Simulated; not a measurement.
GaN (honeycomb monolayer), computed twice by G0W0.

The cell holds 2 atoms: 1 Ga and 1 N. Cell: a = 3.207 Å, b = 3.207 Å, c = 23.200 Å, α = 90.0°, β = 90.0°, γ = 120.0°. Vacuum lies along c.

```xyz
2
Lattice="3.2066 0.0000 0.0000 -1.6033 2.7770 0.0000 0.0000 0.0000 23.2000" Properties=species:S:1:pos:R:3
Ga    0.0000    1.8513   11.6000
N     1.6033    0.9257   11.6000
```

The structure was relaxed with PBE-D3(BJ). The runs that relaxed it are not among those shown.

The first (start PBE, 6×6×1 mesh, 245 empty bands, screening to 65 eV, PAW set soft_1 files; 4 threads of Arm Neoverse V2, shared host) gave, on its mesh: starting gap 2.18 eV, G0W0 gap 4.10 eV, mean of 1 + 4πα/V (set by the cell height) 1.59, 30 s.

Question: The second changes empty bands from 245 to 101 and screening cutoff (eV) from 65.0 to 36. What does it give?

It gave: starting gap 2.18 eV, G0W0 gap 3.99 eV, mean of 1 + 4πα/V (set by the cell height) 1.59, 8.1 s. The G0W0 gap moves by −0.10 eV, +0.0001 eV from the start and −0.10 eV from the correction. Σc changes by +0.16 eV at the valence top and +0.06 eV at the conduction bottom, and Σx − Vxc between them by +0.00 eV.

Limits: not at the basis limit; coarse mesh for a sheet; no spin-orbit coupling.

[Paths, hosts, dates, memory and timing lines, banners, echoed tables and standing remarks are left out of the program output.]

[Logs are printed without paths, hosts, clocks, repeated set-up lines and the standing remarks that a program may print on its own settings, such as how far it seeks lower states.]

[Runs of the session that timed out or met a known fault of the program may be left out.]

[Cells called generated may have been cut or substituted from an entry of the Crystallography Open Database or the Materials Project.]

[Hosts, paths, dates, database ids (printed as entryN), source tags and the programs' standing remarks are cut or masked in the printed files.]
